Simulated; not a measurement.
Entries from a set of simulations; values are calculated unless marked as measured.

```xyz
2
Lattice="3.857 1.817 1.817 1.817 3.857 1.817 1.817 1.817 3.857" Properties=species:S:1:pos:R:3 pbc="T T T" subject="Phonon-limited resistivity of ZnAu in the L11 ordering" method="DFT PBEsol, scalar-relativistic, plane waves, PAW" program="unnamed code" settings_of_one_run="cutoff 420 eV, 6×6×6 k-mesh, Methfessel-Paxton occupations, smearing width 0.2 eV, 12×12×12 scattering mesh, electron occupations off, 2×2×2 q-mesh" cost="8 runs, 19 min in all on 4 threads of Arm Neoverse V1, shared host (the runs of this entry)" notes="The structure was built from a prototype and need not be the compound’s stable phase. No spin–orbit coupling, which matters for Au. The structure is a hand-built model. In the run quoted no mode is imaginary at the wavevectors of the 2×2×2 mesh; wavevectors off that mesh are interpolated. Only scattering by harmonic phonons counts; impurities, grain boundaries and thermal expansion are left out. The structure was built by hand as an ordered model, and its stability against other phases was not tested." run="PBEsol, q 2×2×2, k 6×6×6, scattering 12×12×12" coupling_constant_lambda="0.492" log_mean_phonon_energy_omega_log="8.19 meV" states_at_the_fermi_level="0.295 states/eV/spin/cell" resistivity_at_300_k_principal_values="6.79, 9.84, 9.84 μΩ cm" drude_plasma_energy="8.52 eV" resistivity_times_mean_free_path="8.86 × 10⁻¹⁶ Ω m²" hall_coefficient_at_300_k="0.65 × 10⁻¹¹ m³/C" change_between_its_two_finest_scattering_meshes="λ 3 %, resistivity at 300 K 3 %" time_of_that_run="78 s"
Au    0.000    0.000    0.000
Zn    3.746    3.746    3.746
```

[Logs are printed without paths, hosts, clocks, repeated set-up lines and the standing remarks that a program may print on its own settings, such as how far it seeks lower states.]

[Hosts, paths, dates, database ids (printed as entryN), source tags and the programs' standing remarks are cut or masked in the printed files.]
